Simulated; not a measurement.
# 1T-TaSSe monolayer in a perpendicular field, part 2 of 2

Aim: how the 1T-TaSSe monolayer screens a field along its normal, and what the field does to its bands. A positive field points along +c.

Plane-wave DFT, PBE-D3(BJ), built-in PAW.

So far. Step 2 (Relaxing the slab): The lattice constant a goes from 3.405 to 3.403 Å.

### Step 3. Single point, field 0

A sawtooth potential applies the field, turning back in the middle of the vacuum. With the dipole correction the typed value is the field outside the slab. The induced dipole is small, so the SCF threshold is tight.

The cell differs from the one that the last finished run ended in (c 38.225 → 21.198 Å).

File input.yaml:

```yaml
crystal:
  lattice:
    - [3.4030570472, 0.0, 0.0]
    - [-1.7015285236, 2.9471338534, 0.0]
    - [0.0, 0.0, 21.1984680914]
  atoms:
    - { symbol: Se, position: [0.6666666667, 0.3333333333, 0.4245589805] }
    - { symbol: Ta, position: [0.0, 0.0, 0.5048182642] }
    - { symbol: S, position: [0.3333333333, 0.6666666667, 0.5754410195] }
kpoints:
  mp_grid: { grid: [18, 18, 1] }
  band_path:
    path: [[0, 0, 0], [0.5, 0, 0], [0.33333333, 0.33333333, 0], [0, 0, 0]]
    npoints: 16
hamiltonian:
  xc: pbe
  dispersion: d3bj
scf:
  occupations: { method: fermi_dirac, width: 0.02585 }
  convergence: { dr2_threshold: 1.0e-10 }
efield:
  axis: 3
  dipole_correction: true
  ramp_position: 0.97
  ramp_width: 0.06
  amplitude: 0
output:
  dos: { projected: true, e_range: [-6, 5] }
  write_potential: true
  write_density: true
  volumetric_format: npy
  elf: true
```

On the command line:

```bash
> dft run input.yaml --threads 2 --pin off --max-ram 3072MiB --backend cpu --events-out ev --progress --plain --runs-dir out
```

Numbers of over 12 decimals in the logs are rounded to 6 here.

The log of the run:

```text
[...]
Crystal: 3 atoms, lattice volume = 212.605 Å³
Basis set: ecut = 420 eV, 4163 PW (Γ)
Bands: 22, of which v1, the nominal top of the filled ones, is band 18 counted from 1 (17 counted from 0)
Symmetry: 6 space group operations
[...]
k-points: 37 of 324 (time reversal used)
[...]
SCF iter   1: F=—  HF=-16307.026259 eV  |F-HF|=—  |Δ(HF+E_count)|=         —  Δρ=1.48e-3  dr2=3.32e-2  ethr=1.77e-3  p=-0.044 e·Å  D=-3.73e-2 V/Å  ΔV_dip=0.79 eV  dr2_dipole=9.19e-3  V_vac-E_F(+/−)=5.43/4.64 eV  ⟨swp⟩=9.0  Hψ=4493  notcnv=0
efield: sawtooth ramp at fractional position 0.9700 (set: `efield.ramp_position`, or a place that a band, a saddle search or an elastic batch's reference lends), width 0.0600; the density the first Hamiltonian is built on has a dipole p = -0.044 e·Å; the dipole correction subtracts the counter field D = -3.73e-2 V/Å, which shifts the + side's vacuum level by +0.79 eV against the − side's; the planar-averaged density in the ramp window peaks in size at 2.2e-5 e/Å³
[...]
SCF iter   2: F=—  HF=-16307.028485 eV  |F-HF|=—  |Δ(HF+E_count)|=   2.23e-3  Δρ=1.75e-3  dr2=5.01e-2  ethr=9.48e-5  p=-0.010 e·Å  D=-8.91e-3 V/Å  ΔV_dip=0.19 eV  dr2_dipole=1.07e-2  V_vac-E_F(+/−)=4.97/4.78 eV  ⟨swp⟩=3.8  Hψ=1741  notcnv=0  defer=3
[...]
SCF iter   9: F=-16307.022770 eV  HF=-16307.022770 eV  |F-HF|=8.55e-11  |Δ(HF+E_count)|=   1.16e-9  Δρ=8.52e-8  dr2=1.48e-11  ethr=1.00e-12  p=-0.023 e·Å  D=-1.95e-2 V/Å  ΔV_dip=0.41 eV  dr2_dipole=1.19e-12  V_vac-E_F(+/−)=5.03/4.61 eV  ⟨swp⟩=4.3  Hψ=2528  notcnv=0
SCF 1 converged in 9 iterations: F = -16307.022770 eV  dr2 = 1.48e-11
[...]
NSCF: frozen V_eff on 49 k-points
efield: sawtooth ramp at fractional position 0.9700 (kept from the solve that this one continues, or follows in the run), width 0.0600; the density the first Hamiltonian is built on has a dipole p = -0.023 e·Å; the dipole correction subtracts the counter field D = -1.95e-2 V/Å, which shifts the + side's vacuum level by +0.41 eV against the − side's; the planar-averaged density in the ramp window peaks in size at 7.1e-6 e/Å³
[...]
SCF converged after 9 iterations
Free energy (F): -16307.022770 eV
[...]
Internal energy: -16307.020618 eV  (E = F + TS)
E sigma→0 (E₀):  -16307.021694 eV
Entropy (-TS):   -0.002151 eV (-0.717 meV/atom)
Fermi energy:    -0.161082 eV
Dipole field:    D = -0.019485 V/Å  (p = -0.022894 e·Å, saw-weighted, corrected)
Work function:   Φ+ = 5.0261 eV   Φ− = 4.6131 eV
Levels:          The Fermi level and band energies are counted from a zero that moves with the ramp; work functions are not
[...]
--- Band table (eV; the first three rows and the last of 37) ---
  k-point 0: bands = [... 14 lower, -2.8181, -0.4197, -0.4197, 0.0177, 0.0177, 0.1108, 3.7848, 3.8430]
  k-point 1: bands = [... 14 lower, -2.6561, -0.9506, -0.7166, 0.0348, 0.3209, 0.3887, 3.6068, 3.8214]
  k-point 2: bands = [... 14 lower, -2.4182, -1.7823, -1.1181, -0.0685, 0.7180, 0.7389, 3.2326, 3.7819]
  k-point 36: bands = [... 14 lower, -3.7020, -3.6217, -3.6103, 1.2812, 1.3463, 1.3489, 4.0326, 4.1415]
```

It took 7.5 s on 2 threads of Intel Xeon Platinum 8559C (Emerald Rapids), shared host; peak memory 0.59 GiB; 15 s of CPU time.

This step gave:

| Item | Value |
| --- | --- |
| energy at zero smearing | -16307.0217 eV |
| work function, upper face | 5.026 eV |
| work function, lower face | 4.613 eV |
| dipole along the normal | -0.02289 e·Å |
| step between the vacuum levels | 0.4131 eV |

Running mean over a fixed 2.5 Å (it still follows the layers) of the planar mean; the ramp of the sawtooth is left out. Electron's electrostatic potential energy less the Fermi level against z:

| z (Å) | electron's electrostatic potential energy less the Fermi level (eV) |
| --- | --- |
| 2.94 | 4.61 |
| 3.39 | 4.61 |
| 3.83 | 4.61 |
| 4.12 | 4.61 |
| 4.56 | 4.61 |
| 5.01 | 4.61 |
| 5.45 | 4.61 |
| 5.89 | 4.59 |
| 6.18 | 4.55 |
| 6.62 | 4.39 |
| 7.07 | 3.74 |
| 7.51 | 2.36 |
| 7.95 | 0.751 |
| 8.39 | -0.977 |
| 8.69 | -2.19 |
| 9.13 | -4.54 |
| 9.57 | -7.43 |
| 10.01 | -9.15 |
| 10.45 | -9.74 |
| 10.75 | -10.0 |
| 11.19 | -10.2 |
| 11.63 | -9.12 |
| 12.07 | -6.00 |
| 12.51 | -2.94 |
| 12.81 | -1.41 |
| 13.25 | 0.788 |
| 13.69 | 2.89 |
| 14.13 | 4.38 |
| 14.57 | 4.87 |
| 15.02 | 4.99 |
| 15.31 | 5.01 |
| 15.75 | 5.02 |
| 16.19 | 5.03 |
| 16.63 | 5.03 |
| 17.08 | 5.03 |
| 17.37 | 5.03 |
| 17.81 | 5.03 |
| 18.25 | 5.03 |

The density of states has structure finer than the step of the table below, so its rows give means over 0.25 eV, whole bins alone (the curve runs from -6 to 1.99 eV). Peaks (eV: height): -4.900: 7.28, -4.130: 6.60, -3.790: 7.89, -3.460: 6.96, -2.770: 16.0, 0.150: 3.51, 0.890: 3.12.

Density of states against energy, zero at the Fermi level; means over each step:

energy (eV), density of states (states/eV a cell) and a bar:
```
    -5.75        1.8 ##########
    -5.50        1.7 #########
    -5.25        1.4 #######
    -5.00        4.5 #############################
    -4.75        2.6 ###############
    -4.50        0.7 ##
    -4.25        3.5 ######################
    -4.00        2.6 ################
    -3.75        4.5 #############################
    -3.50        4.6 ##############################
    -3.25        1.6 #########
    -3.00        1.7 #########
    -2.75        4.0 ##########################
    -2.50        2.3 ##############
    -2.25        2.2 #############
    -2.00        2.0 ############
    -1.75        1.7 #########
    -1.50        0.7 ##
    -1.25        0.4 
    -1.00        0.7 ##
    -0.75        1.0 ####
    -0.50        1.0 #####
    -0.25        1.2 #####
     0.00        1.7 #########
     0.25        1.8 ##########
     0.50        0.9 ####
     0.75        0.9 ####
     1.00        2.1 ############
     1.25        1.9 ##########
     1.50        1.7 #########
     1.75        1.7 #########
```

Projected DOS per atom over height of the atomic layer and energy from the Fermi level. Layers: Se Ta S from below.

Ten even steps from '_' (0.11 states/eV) to '@' (2.08 states/eV), each cell a mean:
```
__++__
..++__
..++..
__::__
__--__
__**__
__::__
__::__
______
..____
--....
++..--
++..--
++..--
::::--
++##@@
--==++
::::--
--::==
==--==
..::::
..::::
```
Columns: height of the atomic layer (Å) from 9 to 12.2 (not evenly spaced); rows upwards: energy from the Fermi level (eV) from -5.96 to 1.96.

Electronic bands along the path, in eV, zero at the Fermi level:

| point | band 14 | band 15 | band 16 | band 17 | band 18 | band 19 | band 20 | band 21 |
| --- | --- | --- | --- | --- | --- | --- | --- | --- |
| Γ | -3.54 | -2.66 | -0.26 | -0.26 | 0.18 | 0.18 | 0.27 | 3.95 |
| halfway | -3.89 | -3.38 | -2.12 | -1.60 | -0.51 | 1.50 | 1.67 | 3.39 |
| M | -4.21 | -3.64 | -2.78 | -1.62 | -1.10 | 2.41 | 2.92 | 4.21 |
| halfway | -4.06 | -3.81 | -3.28 | -2.84 | 0.10 | 2.15 | 2.42 | 3.69 |
| K | -5.01 | -3.54 | -3.46 | -3.45 | 1.44 | 1.51 | 1.51 | 4.19 |
| halfway | -4.29 | -3.34 | -2.77 | -1.98 | 0.24 | 0.84 | 2.24 | 3.25 |
| Γ | -3.54 | -2.66 | -0.26 | -0.26 | 0.18 | 0.18 | 0.27 | 3.95 |

Valence density in the ca plane at fractional y = 0.000, with atoms of Ta within 0.2 Å of it. It is the smooth field of the valence electrons, not physical close to the nuclei.

Ten steps, logarithmic in the rise over the least value, from '0' (0.0 e/Å³) to '9' (4.3 e/Å³), each cell a mean:
```
00000000000001223589997432100000000000000000
00000000000012234468985432210000000000000000
00000000000012344445554443210000000000000000
00000000000123455443344554321000000000000000
00000000000123455443344554321000000000000000
00000000000123455444444544310000000000000000
00000000000012344456765443210000000000000000
00000000000001233579996432100000000000000000
00000000000001223589998432100000000000000000
```
Columns run along c (16.0 Å, from fractional 0.16 to 0.92 of the cell), rows up along a (3.4 Å). Atoms in or near the plane, at fractional coordinates: Ta at (0.50, 0.00).

ELF in the ca plane at fractional y = 0.000, with atoms of Ta within 0.2 Å of it. It is the smooth field of the valence electrons, not physical close to the nuclei.

Ten even steps from '0' (0.00) to '9' (0.77), each cell a mean:
```
00000000000000122277486221000000000000000000
00000000000012455348873344210000000000000000
00000000000246788632224788641000000000000000
00000000002479999863247999974100000000000000
00000000002589999864358999974200000000000000
00000000001368898742136899853100000000000000
00000000000124677435543566420000000000000000
00000000000001233268894232100000000000000000
00000000000000111285177211000000000000000000
```
Columns run along c (16.0 Å, from fractional 0.16 to 0.92 of the cell), rows up along a (3.4 Å). Atoms in or near the plane, at fractional coordinates: Ta at (0.50, 0.00).

Electrostatic potential energy in the ca plane at fractional y = 0.000, with atoms of Ta within 0.2 Å of it. With pseudopotentials it is smooth inside the atoms' cores, unlike the true potential.

Values in eV, 5 rows by 16 columns, each cell a mean:
```
  5   5   5   4   4   2 -17 -34 -10   3   5   5   5   5   5   5
  5   5   5   4   3  -2  -4 -11  -3   2   4   5   5   5   5   5
  5   5   5   4   3  -6  -2  -1  -3   0   4   5   5   5   5   5
  5   5   5   4   3   0  -7 -19  -4   2   5   5   5   5   5   5
  5   5   5   4   4   2 -20 -36 -13   4   5   5   5   5   5   5
```
Columns run along c (16.0 Å, from fractional 0.16 to 0.92 of the cell; values clipped at the 3rd and 97th percentile), rows up along a (3.4 Å). Atoms in or near the plane, at fractional coordinates: Ta at (0.50, 0.00).

The work function of the upper face is 5.03 eV.

### Step 4. Atoms held, field 0.1 V/Å

Changes to input.yaml since step 3:

```diff
@@ -25,5 +25,4 @@
   ramp_width: 0.06
-  amplitude: 0
+  amplitude: 0.1
 output:
-  dos: { projected: true, e_range: [-6, 5] }
   write_potential: true
@@ -31,2 +30 @@
   volumetric_format: npy
-  elf: true
```

The log of the run:

```text
[...]
Crystal: 3 atoms, lattice volume = 212.605 Å³
Basis set: ecut = 420 eV, 4163 PW (Γ)
Bands: 22, of which v1, the nominal top of the filled ones, is band 18 counted from 1 (17 counted from 0)
Symmetry: 6 space group operations
[...]
k-points: 37 of 324 (time reversal used)
[...]
--- Band table (eV; the first three rows and the last of 37) ---
  k-point 0: bands = [... 14 lower, -2.8284, -0.4268, -0.4268, 0.0115, 0.0115, 0.1086, 3.6025, 3.8371]
  k-point 1: bands = [... 14 lower, -2.6658, -0.9577, -0.7237, 0.0306, 0.3146, 0.3842, 3.5666, 3.7468]
  k-point 2: bands = [... 14 lower, -2.4269, -1.7906, -1.1255, -0.0726, 0.7128, 0.7325, 3.2205, 3.7761]
  k-point 36: bands = [... 14 lower, -3.6961, -3.6391, -3.6163, 1.2756, 1.3378, 1.3422, 4.0223, 4.1415]
[key lines of the parts left out:]
SCF converged after 11 iterations
Free energy (F): -16307.021934 eV
Fermi energy:    -0.166353 eV
Dipole field:    D = 0.005266 V/Å  (p = 0.006187 e·Å, saw-weighted, corrected)
```

Elapsed: 8.4 s, on 2 threads; peak memory 0.53 GiB.

The dipole is 0.00619 e·Å, 0.0291 e·Å from its value without field.

### Step 5. Atoms held, field -0.1 V/Å

Changes to input.yaml since step 4:

```diff
@@ -25,3 +25,3 @@
   ramp_width: 0.06
-  amplitude: 0.1
+  amplitude: -0.1
 output:
```

The log of the run:

```text
[...]
Crystal: 3 atoms, lattice volume = 212.605 Å³
Basis set: ecut = 420 eV, 4163 PW (Γ)
Bands: 22, of which v1, the nominal top of the filled ones, is band 18 counted from 1 (17 counted from 0)
Symmetry: 6 space group operations
[...]
k-points: 37 of 324 (time reversal used)
[...]
--- Band table (eV; the first three rows and the last of 37) ---
  k-point 0: bands = [... 14 lower, -2.8089, -0.4135, -0.4135, 0.0230, 0.0230, 0.1119, 3.8481, 3.8481]
  k-point 1: bands = [... 14 lower, -2.6473, -0.9444, -0.7104, 0.0381, 0.3264, 0.3922, 3.6197, 3.8264]
  k-point 2: bands = [... 14 lower, -2.4104, -1.7748, -1.1116, -0.0653, 0.7220, 0.7444, 3.2392, 3.7868]
  k-point 36: bands = [... 14 lower, -3.7088, -3.6051, -3.6051, 1.2859, 1.3539, 1.3548, 4.0419, 4.1404]
[key lines of the parts left out:]
SCF converged after 11 iterations
Free energy (F): -16307.026513 eV
Fermi energy:    -0.156668 eV
Dipole field:    D = -0.044228 V/Å  (p = -0.051965 e·Å, saw-weighted, corrected)
```

Run time: 8.5 s. Hardware: 2 threads; peak memory 0.57 GiB; 17 s of CPU time.

The dipole is -0.0520 e·Å, -0.0291 e·Å from its value without field.

### Step 6. Response, atoms held

This step: plane-wave DFT, PBE-D3(BJ), built-in PAW; response to a field along the normal, atoms held.

The dipoles give the slope, and the difference of two potentials shows where the field is screened.

Numbers from this step:

```yaml
equivalent_conductor_thickness_p_eps_0ae: 5.246 Å
distance_between_the_outer_atoms: 3.198 Å
```

The dipole of the cell by applied field:

| applied field (V/Å) | dipole of the cell (e·Å) |
| --- | --- |
| -0.1000 | -0.0520 |
| 0.0000 | -0.0229 |
| 0.1000 | 0.00619 |

Local field over the applied field, running mean. From the potentials at -0.1 and 0.1 V/Å; running mean over 2.5 Å. The local field over applied field by z:

| z (Å) | local field over applied field |
| --- | --- |
| 4.5 | 0.999 |
| 5.0 | 0.996 |
| 5.5 | 0.987 |
| 6.0 | 0.964 |
| 6.5 | 0.907 |
| 7.0 | 0.793 |
| 7.5 | 0.631 |
| 8.0 | 0.453 |
| 8.5 | 0.277 |
| 9.0 | 0.138 |
| 9.5 | 0.0699 |
| 10.0 | 0.0479 |
| 10.5 | 0.0398 |
| 11.0 | 0.0515 |
| 11.5 | 0.0775 |
| 12.0 | 0.138 |
| 12.5 | 0.264 |
| 13.0 | 0.435 |
| 13.5 | 0.613 |
| 14.0 | 0.781 |
| 14.5 | 0.902 |
| 15.0 | 0.964 |
| 15.5 | 0.988 |
| 16.0 | 0.996 |
| 16.5 | 0.999 |
| 17.0 | 1.000 |

Electrons, planar mean, per unit field. Table of induced electron density by z:

| z (Å) | induced electron density (e/Å³ per V/Å) |
| --- | --- |
| 4.12 | 2.4e-6 |
| 4.56 | 6.8e-6 |
| 5.01 | 1.9e-5 |
| 5.45 | 5.1e-5 |
| 5.89 | 1.3e-4 |
| 6.33 | 3.3e-4 |
| 6.77 | 7.8e-4 |
| 7.21 | 0.00171 |
| 7.66 | 0.00310 |
| 8.10 | 0.00355 |
| 8.54 | 0.00160 |
| 8.98 | 7.2e-4 |
| 9.42 | 7.3e-4 |
| 9.86 | -5.6e-4 |
| 10.30 | -9.2e-4 |
| 10.89 | 6.0e-4 |
| 11.34 | 4.6e-4 |
| 11.78 | -6.4e-4 |
| 12.22 | -6.4e-4 |
| 12.66 | -0.00229 |
| 13.10 | -0.00382 |
| 13.54 | -0.00273 |
| 13.99 | -0.00133 |
| 14.43 | -5.6e-4 |
| 14.87 | -2.2e-4 |
| 15.31 | -8.0e-5 |
| 15.75 | -2.9e-5 |
| 16.19 | -1.0e-5 |
| 16.63 | -3.5e-6 |
| 17.08 | -1.2e-6 |

By hand: between -0.1 and 0.1 V/Å the dipole changes by 0.05815 e·Å, a slope of 0.2908 e·Å²/V. A perfect conductor of thickness t has p = ε₀AEt, so t = 180.95 × 0.2908 / 10.029 = 5.25 Å (e/ε₀ = 180.95 V·Å, A in Å²).

The induced dipole is that of a conductor 5.25 Å thick.

### Step 7. What came out

* gap without field: none
* work function, upper face: 5.03 eV
* step between the vacuum levels: 0.413 eV
* equivalent conductor thickness, atoms held: 5.25 Å

In words: The induced dipole equals that of a perfect conductor 5.25 Å thick, while the outer atoms lie 3.20 Å apart. The two faces differ: the vacuum level above lies 0.41 eV higher than the one below. There is no gap over 0.03 eV, with or without the field. The first relaxation ran with spin and lost its moment, and the later runs have none; other magnetic states were not tried. Spin-orbit coupling is left out, which matters for the bands of elements this heavy.

[Logs are printed without paths, hosts, clocks, repeated set-up lines and the standing remarks that a program may print on its own settings, such as how far it seeks lower states.]

[Hosts, paths, dates, database ids (printed as entryN), source tags and the programs' standing remarks are cut or masked in the printed files.]

[Maps of the electrostatic potential energy from the program leave out the sawtooth potential of an applied field or a dipole correction, so their vacuum need not be flat; planar profiles and work functions include it.]

[The density of states shown here was stored with 400 of the rows of the run's finer table, so its peaks can read low, often by over a quarter, or be missed, and its means over a window can be off by a tenth or more.]
